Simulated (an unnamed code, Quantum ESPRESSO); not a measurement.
# W(100), 5 layers against a metal electrode, part 3 of 6

Wanted: the capacitance of W(100), 5 layers by the effective screening medium.

Quantum ESPRESSO 7.5; plane-wave DFT, PBE, GBRV ultrasoft pseudopotentials; geometry by the unnamed code with PAW datasets.

So far. Step 3 (Ground state: charge -0.03 e): Inside the slab this potential holds the local part of the pseudopotentials, which can be repulsive at the nuclei; only its value in the vacuum has a meaning of its own. Step 3 (Ground state: charge -0.03 e): Gauss's law asks for a slope of 180.95 q/A = -0.544 eV/Å in the gap; the run gives -0.541.

**4. Self-consistent run: charge -0.015 e**

The charge is stepped; where the run before has converged, its density is the start.

File q1.in:

```
&control
  prefix = 'q1'
  outdir = './out'
  pseudo_dir = './pseudo'
  calculation = 'scf'
  tprnfor = .true.
/
&system
  ibrav = 0
  nat = 5
  ntyp = 1
  ecutwfc = 40
  ecutrho = 200
  occupations = 'smearing'
  smearing = 'mv'
  degauss = 0.02
  assume_isolated = 'esm'
  esm_bc = 'bc3'
  tot_charge = -0.015
/
&electrons
  conv_thr = 1e-08
  mixing_beta = 0.4
  electron_maxstep = 120
  mixing_mode = 'local-TF'
  startingpot = 'file'
/
ATOMIC_SPECIES
  W   183.8400  w_pbe_v1.2.uspp.F.UPF
CELL_PARAMETERS angstrom
  3.16000000000000 0.00000000000000 0.00000000000000
  0.00000000000000 3.16000000000000 0.00000000000000
  0.00000000000000 0.00000000000000 21.32000000000000
ATOMIC_POSITIONS crystal
  W   0.000000000000 0.000000000000 -0.122708311880
  W   0.500000000000 0.500000000000 -0.048599493880
  W   0.000000000000 0.000000000000 0.025509324120
  W   0.500000000000 0.500000000000 0.102632675174
  W   -0.000000000000 -0.000000000000 0.169612627077
K_POINTS automatic
  8 8 1 0 0 0
```

The run is started by

```console
> cp -r out/q0.save out/q1.save
> OMP_NUM_THREADS=1 mpirun -n 4 pw.x -nk 4 -in q1.in > q1.out
```

Output:

```text
[banner, memory and clock lines left out]
Program PWSCF v.7.5 starts
[...]
Message from routine setup:
[...]
number of electrons       =        70.02
     number of Kohn-Sham states=           42
     kinetic-energy cutoff     =      40.0000  Ry
     charge density cutoff     =     200.0000  Ry
[...]
number of k points=    15  Marzari-Vanderbilt smearing, width (Ry)=  0.0200
[...]
Dense  grid:    68685 G-vectors     FFT dimensions: (  27,  27, 192)
[...]
The initial density is read from file :
[...]
negative rho (up, down):  3.273E-01 0.000E+00
     Starting wfcs are   65 randomized atomic wfcs
[...]
negative rho (up, down):  3.280E-01 0.000E+00
[...]
estimated scf accuracy    <       2.33583903 Ry
[...]
negative rho (up, down):  3.279E-01 0.000E+00
[...]
estimated scf accuracy    <       0.03644753 Ry
[...]
negative rho (up, down):  3.277E-01 0.000E+00
[...]
estimated scf accuracy    <       0.01069142 Ry
[...]
negative rho (up, down):  3.273E-01 0.000E+00
[...]
estimated scf accuracy    <       0.00846211 Ry
[...]
negative rho (up, down):  3.270E-01 0.000E+00
[...]
estimated scf accuracy    <       0.00302232 Ry
[...]
negative rho (up, down):  3.269E-01 0.000E+00
[...]
estimated scf accuracy    <       0.00482036 Ry
[...]
negative rho (up, down):  3.266E-01 0.000E+00
[...]
estimated scf accuracy    <       0.00075427 Ry
[...]
negative rho (up, down):  3.268E-01 0.000E+00
[...]
estimated scf accuracy    <       0.00176494 Ry
[...]
negative rho (up, down):  3.270E-01 0.000E+00
[...]
estimated scf accuracy    <       0.00059727 Ry
[...]
negative rho (up, down):  3.270E-01 0.000E+00
[...]
estimated scf accuracy    <       0.00094544 Ry
[...]
negative rho (up, down):  3.272E-01 0.000E+00
[...]
estimated scf accuracy    <       0.00028093 Ry
[...]
negative rho (up, down):  3.272E-01 0.000E+00
[...]
estimated scf accuracy    <       0.00001791 Ry
[...]
negative rho (up, down):  3.272E-01 0.000E+00
[...]
estimated scf accuracy    <       0.00012052 Ry
[...]
negative rho (up, down):  3.273E-01 0.000E+00
[...]
estimated scf accuracy    <       0.00012628 Ry
[...]
negative rho (up, down):  3.274E-01 0.000E+00
[...]
estimated scf accuracy    <       0.00018314 Ry
[...]
negative rho (up, down):  3.275E-01 0.000E+00
[...]
estimated scf accuracy    <       0.00035930 Ry
[...]
negative rho (up, down):  3.274E-01 0.000E+00
[...]
estimated scf accuracy    <       0.00153875 Ry
[...]
negative rho (up, down):  3.273E-01 0.000E+00
[...]
estimated scf accuracy    <       0.00094195 Ry
[...]
negative rho (up, down):  3.274E-01 0.000E+00
[...]
estimated scf accuracy    <       0.00005400 Ry
[...]
negative rho (up, down):  3.274E-01 0.000E+00
[...]
estimated scf accuracy    <       0.00001794 Ry
[...]
negative rho (up, down):  3.274E-01 0.000E+00
[...]
estimated scf accuracy    <       0.00002354 Ry
[...]
negative rho (up, down):  3.274E-01 0.000E+00
[...]
estimated scf accuracy    <       0.00000219 Ry
[...]
negative rho (up, down):  3.274E-01 0.000E+00
[...]
estimated scf accuracy    <       0.00000456 Ry
[...]
negative rho (up, down):  3.274E-01 0.000E+00
[...]
estimated scf accuracy    <       0.00000463 Ry
[...]
negative rho (up, down):  3.274E-01 0.000E+00
[...]
estimated scf accuracy    <       0.00000301 Ry
[...]
negative rho (up, down):  3.274E-01 0.000E+00
[...]
estimated scf accuracy    <       0.00000262 Ry
[...]
negative rho (up, down):  3.274E-01 0.000E+00
[...]
estimated scf accuracy    <       0.00000109 Ry
[...]
negative rho (up, down):  3.274E-01 0.000E+00
[...]
estimated scf accuracy    <       0.00000097 Ry
[...]
negative rho (up, down):  3.274E-01 0.000E+00
[...]
estimated scf accuracy    <       0.00000349 Ry
[...]
negative rho (up, down):  3.274E-01 0.000E+00
[...]
estimated scf accuracy    <       0.00000447 Ry
[...]
negative rho (up, down):  3.274E-01 0.000E+00
[...]
estimated scf accuracy    <       0.00000566 Ry
[...]
negative rho (up, down):  3.274E-01 0.000E+00
[...]
estimated scf accuracy    <       0.00000018 Ry
[...]
negative rho (up, down):  3.274E-01 0.000E+00
[...]
estimated scf accuracy    <       0.00000071 Ry
[...]
negative rho (up, down):  3.274E-01 0.000E+00
[...]
estimated scf accuracy    <       0.00000062 Ry
[...]
negative rho (up, down):  3.274E-01 0.000E+00
[...]
estimated scf accuracy    <       0.00000162 Ry
[...]
negative rho (up, down):  3.274E-01 0.000E+00
[...]
estimated scf accuracy    <       0.00000202 Ry
[...]
negative rho (up, down):  3.274E-01 0.000E+00
[...]
estimated scf accuracy    <       0.00000124 Ry
[...]
negative rho (up, down):  3.274E-01 0.000E+00
[...]
estimated scf accuracy    <       0.00000001 Ry
[...]
negative rho (up, down):  3.274E-01 0.000E+00
[...]
estimated scf accuracy    <       0.00000002 Ry
[...]
negative rho (up, down):  3.274E-01 0.000E+00
[...]
the Fermi energy is    -2.8115 ev
!    total energy              =    -795.31093773 Ry
     estimated scf accuracy    <          9.1E-09 Ry
     smearing contrib. (-TS)   =       0.00062906 Ry
     internal energy E=F+TS    =    -795.31156679 Ry
[...]
one-electron contribution =  -57639.97594643 Ry
     hartree contribution      =   28797.41568835 Ry
     xc contribution           =    -205.84260272 Ry
     ewald contribution        =   28253.09129401 Ry
     convergence has been achieved in  40 iterations
     negative rho (up, down):  3.274E-01 0.000E+00
[...]
Total force =     0.064898     Total SCF correction =     0.000760
[...]
```

This step gave:

```
Fermi energy                                                   : -2.812 eV
vacuum line at the lower end of the cell, over the Fermi level : 4.241 eV
slope of the potential above                                   : -0.2706 eV/Å
vacuum line at the upper end of the cell, over the Fermi level : 2.812 eV
```

The electrode's potential over the Fermi level goes from 1.528 to 2.812 eV, the far face's from 4.242 to 4.241 eV.

**5. Ground state**

q2.in, as its differences from the input of step 4:

```diff
@@ -1,3 +1,3 @@
 &control
-  prefix = 'q1'
+  prefix = 'q2'
   outdir = './out'
@@ -18,3 +18,3 @@
   esm_bc = 'bc3'
-  tot_charge = -0.015
+  tot_charge = 0.0
 /
```

The run is started by

```console
> cp -r out/q1.save out/q2.save
> OMP_NUM_THREADS=1 mpirun -n 4 pw.x -nk 4 -in q2.in > q2.out
```

Output:

```text
[banner, memory and clock lines left out]
Program PWSCF v.7.5 starts
[...]
Message from routine setup:
[...]
number of electrons       =        70.00
     number of Kohn-Sham states=           42
     kinetic-energy cutoff     =      40.0000  Ry
     charge density cutoff     =     200.0000  Ry
[...]
number of k points=    15  Marzari-Vanderbilt smearing, width (Ry)=  0.0200
[...]
Dense  grid:    68685 G-vectors     FFT dimensions: (  27,  27, 192)
[...]
The initial density is read from file :
[...]
negative rho (up, down):  3.274E-01 0.000E+00
     Starting wfcs are   65 randomized atomic wfcs
[...]
negative rho (up, down):  3.280E-01 0.000E+00
[...]
estimated scf accuracy    <       2.34551873 Ry
[...]
negative rho (up, down):  3.279E-01 0.000E+00
[...]
estimated scf accuracy    <       0.03641232 Ry
[...]
negative rho (up, down):  3.278E-01 0.000E+00
[...]
estimated scf accuracy    <       0.01022821 Ry
[...]
negative rho (up, down):  3.273E-01 0.000E+00
[...]
estimated scf accuracy    <       0.00777842 Ry
[...]
negative rho (up, down):  3.271E-01 0.000E+00
[...]
estimated scf accuracy    <       0.00237866 Ry
[...]
negative rho (up, down):  3.269E-01 0.000E+00
[...]
estimated scf accuracy    <       0.00389797 Ry
[...]
negative rho (up, down):  3.266E-01 0.000E+00
[...]
estimated scf accuracy    <       0.00093128 Ry
[...]
negative rho (up, down):  3.268E-01 0.000E+00
[...]
estimated scf accuracy    <       0.00210467 Ry
[...]
negative rho (up, down):  3.270E-01 0.000E+00
[...]
estimated scf accuracy    <       0.00077874 Ry
[...]
negative rho (up, down):  3.271E-01 0.000E+00
[...]
estimated scf accuracy    <       0.00100095 Ry
[...]
negative rho (up, down):  3.273E-01 0.000E+00
[...]
estimated scf accuracy    <       0.00017717 Ry
[...]
negative rho (up, down):  3.273E-01 0.000E+00
[...]
estimated scf accuracy    <       0.00003789 Ry
[...]
negative rho (up, down):  3.273E-01 0.000E+00
[...]
estimated scf accuracy    <       0.00005989 Ry
[...]
negative rho (up, down):  3.274E-01 0.000E+00
[...]
estimated scf accuracy    <       0.00003091 Ry
[...]
negative rho (up, down):  3.275E-01 0.000E+00
[...]
estimated scf accuracy    <       0.00007301 Ry
[...]
negative rho (up, down):  3.275E-01 0.000E+00
[...]
estimated scf accuracy    <       0.00006137 Ry
[...]
negative rho (up, down):  3.275E-01 0.000E+00
[...]
estimated scf accuracy    <       0.00005027 Ry
[...]
negative rho (up, down):  3.275E-01 0.000E+00
[...]
estimated scf accuracy    <       0.00005093 Ry
[...]
negative rho (up, down):  3.275E-01 0.000E+00
[...]
estimated scf accuracy    <       0.00005271 Ry
[...]
negative rho (up, down):  3.275E-01 0.000E+00
[...]
estimated scf accuracy    <       0.00005287 Ry
[...]
negative rho (up, down):  3.275E-01 0.000E+00
[...]
estimated scf accuracy    <       0.00005434 Ry
[...]
negative rho (up, down):  3.275E-01 0.000E+00
[...]
estimated scf accuracy    <       0.00000753 Ry
[...]
negative rho (up, down):  3.275E-01 0.000E+00
[...]
estimated scf accuracy    <       0.00000593 Ry
[...]
negative rho (up, down):  3.275E-01 0.000E+00
[...]
estimated scf accuracy    <       0.00000450 Ry
[...]
negative rho (up, down):  3.275E-01 0.000E+00
[...]
estimated scf accuracy    <       0.00000463 Ry
[...]
negative rho (up, down):  3.275E-01 0.000E+00
[...]
estimated scf accuracy    <       0.00000352 Ry
[...]
negative rho (up, down):  3.275E-01 0.000E+00
[...]
estimated scf accuracy    <       0.00000264 Ry
[...]
negative rho (up, down):  3.276E-01 0.000E+00
[...]
estimated scf accuracy    <       0.00000255 Ry
[...]
negative rho (up, down):  3.276E-01 0.000E+00
[...]
estimated scf accuracy    <       0.00000072 Ry
[...]
negative rho (up, down):  3.275E-01 0.000E+00
[...]
estimated scf accuracy    <       0.00000103 Ry
[...]
negative rho (up, down):  3.275E-01 0.000E+00
[...]
estimated scf accuracy    <       0.00000055 Ry
[...]
negative rho (up, down):  3.275E-01 0.000E+00
[...]
estimated scf accuracy    <       0.00000012 Ry
[...]
negative rho (up, down):  3.275E-01 0.000E+00
[...]
estimated scf accuracy    <       0.00000008 Ry
[...]
negative rho (up, down):  3.275E-01 0.000E+00
[...]
estimated scf accuracy    <       0.00000002 Ry
[...]
negative rho (up, down):  3.275E-01 0.000E+00
[...]
estimated scf accuracy    <       0.00000002 Ry
[...]
negative rho (up, down):  3.275E-01 0.000E+00
[...]
the Fermi energy is    -4.1336 ev
!    total energy              =    -795.30701214 Ry
     estimated scf accuracy    <          3.8E-09 Ry
     smearing contrib. (-TS)   =       0.00064404 Ry
     internal energy E=F+TS    =    -795.30765618 Ry
[...]
one-electron contribution =  -57633.18555085 Ry
     hartree contribution      =   28790.62492720 Ry
     xc contribution           =    -205.83832654 Ry
     ewald contribution        =   28253.09129401 Ry
     convergence has been achieved in  36 iterations
     negative rho (up, down):  3.275E-01 0.000E+00
[...]
Total force =     0.064848     Total SCF correction =     0.000352
[...]
```

Numbers from this step:

* Fermi energy: -4.134 eV
* vacuum line at the lower end of the cell, over the Fermi level: 4.245 eV
* slope of the potential above: 8.41e-5 eV/Å
* vacuum line at the upper end of the cell, over the Fermi level: 4.134 eV

The run needed 36 iterations to bring the estimated error under 1e-08 Ry.

The electrode's potential over the Fermi level goes from 2.812 to 4.134 eV, the far face's from 4.241 to 4.245 eV.

**6. SCF with pw.x: charge 0.015 e**

q3.in, as its differences from the input of step 5:

```diff
@@ -1,3 +1,3 @@
 &control
-  prefix = 'q2'
+  prefix = 'q3'
   outdir = './out'
@@ -18,3 +18,3 @@
   esm_bc = 'bc3'
-  tot_charge = 0.0
+  tot_charge = 0.015
 /
```

The run is started by

```console
> cp -r out/q2.save out/q3.save
> OMP_NUM_THREADS=1 mpirun -n 4 pw.x -nk 4 -in q3.in > q3.out
```

Output:

```text
[banner, memory and clock lines left out]
Program PWSCF v.7.5 starts
[...]
Message from routine setup:
[...]
number of electrons       =        69.98
     number of Kohn-Sham states=           42
     kinetic-energy cutoff     =      40.0000  Ry
     charge density cutoff     =     200.0000  Ry
[...]
number of k points=    15  Marzari-Vanderbilt smearing, width (Ry)=  0.0200
[...]
Dense  grid:    68685 G-vectors     FFT dimensions: (  27,  27, 192)
[...]
The initial density is read from file :
[...]
negative rho (up, down):  3.274E-01 0.000E+00
     Starting wfcs are   65 randomized atomic wfcs
[...]
negative rho (up, down):  3.280E-01 0.000E+00
[...]
estimated scf accuracy    <       2.32929341 Ry
[...]
negative rho (up, down):  3.280E-01 0.000E+00
[...]
estimated scf accuracy    <       0.03662384 Ry
[...]
negative rho (up, down):  3.278E-01 0.000E+00
[...]
estimated scf accuracy    <       0.00966868 Ry
[...]
negative rho (up, down):  3.273E-01 0.000E+00
[...]
estimated scf accuracy    <       0.00745316 Ry
[...]
negative rho (up, down):  3.271E-01 0.000E+00
[...]
estimated scf accuracy    <       0.00224748 Ry
[...]
negative rho (up, down):  3.270E-01 0.000E+00
[...]
estimated scf accuracy    <       0.00305805 Ry
[...]
negative rho (up, down):  3.266E-01 0.000E+00
[...]
estimated scf accuracy    <       0.00097950 Ry
[...]
negative rho (up, down):  3.268E-01 0.000E+00
[...]
estimated scf accuracy    <       0.00190610 Ry
[...]
negative rho (up, down):  3.270E-01 0.000E+00
[...]
estimated scf accuracy    <       0.00053459 Ry
[...]
negative rho (up, down):  3.272E-01 0.000E+00
[...]
estimated scf accuracy    <       0.00095438 Ry
[...]
negative rho (up, down):  3.274E-01 0.000E+00
[...]
estimated scf accuracy    <       0.00012801 Ry
[...]
negative rho (up, down):  3.274E-01 0.000E+00
[...]
estimated scf accuracy    <       0.00004541 Ry
[...]
negative rho (up, down):  3.274E-01 0.000E+00
[...]
estimated scf accuracy    <       0.00004171 Ry
[...]
negative rho (up, down):  3.275E-01 0.000E+00
[...]
estimated scf accuracy    <       0.00001750 Ry
[...]
negative rho (up, down):  3.275E-01 0.000E+00
[...]
estimated scf accuracy    <       0.00000770 Ry
[...]
negative rho (up, down):  3.274E-01 0.000E+00
[...]
estimated scf accuracy    <       0.00000454 Ry
[...]
negative rho (up, down):  3.274E-01 0.000E+00
[...]
estimated scf accuracy    <       0.00000225 Ry
[...]
negative rho (up, down):  3.275E-01 0.000E+00
[...]
estimated scf accuracy    <       0.00000082 Ry
[...]
negative rho (up, down):  3.275E-01 0.000E+00
[...]
estimated scf accuracy    <       0.00000258 Ry
[...]
negative rho (up, down):  3.275E-01 0.000E+00
[...]
estimated scf accuracy    <       0.00000050 Ry
[...]
negative rho (up, down):  3.275E-01 0.000E+00
[...]
estimated scf accuracy    <       0.00000015 Ry
[...]
negative rho (up, down):  3.275E-01 0.000E+00
[...]
estimated scf accuracy    <       0.00000014 Ry
[...]
negative rho (up, down):  3.275E-01 0.000E+00
[...]
estimated scf accuracy    <       0.00000006 Ry
[...]
negative rho (up, down):  3.275E-01 0.000E+00
[...]
estimated scf accuracy    <       0.00000005 Ry
[...]
negative rho (up, down):  3.275E-01 0.000E+00
[...]
the Fermi energy is    -5.4824 ev
!    total energy              =    -795.30167589 Ry
     estimated scf accuracy    <          9.4E-09 Ry
     smearing contrib. (-TS)   =       0.00064859 Ry
     internal energy E=F+TS    =    -795.30232449 Ry
[...]
one-electron contribution =  -57626.24403782 Ry
     hartree contribution      =   28783.68428227 Ry
     xc contribution           =    -205.83386294 Ry
     ewald contribution        =   28253.09129401 Ry
     convergence has been achieved in  25 iterations
     negative rho (up, down):  3.275E-01 0.000E+00
[...]
Total force =     0.064853     Total SCF correction =     0.000575
[...]
```

Read from the output:

```
Fermi energy                                                   : -5.482 eV
slope of the potential above                                   : 0.2708 eV/Å
vacuum line at the upper end of the cell, over the Fermi level : 5.482 eV
```

The electrode's potential over the Fermi level goes from 4.134 to 5.482 eV, the far face's from 4.245 to 4.245 eV.

(Continued in part 4 of 6.)

[Logs are printed without paths, hosts, clocks, repeated set-up lines and the standing remarks that a program may print on its own settings, such as how far it seeks lower states.]

[Hosts, paths, dates, database ids (printed as entryN), source tags and the programs' standing remarks are cut or masked in the printed files.]

[Maps of the electrostatic potential energy from the unnamed code leave out the sawtooth potential of an applied field or a dipole correction, so their vacuum need not be flat; planar profiles and work functions include it.]
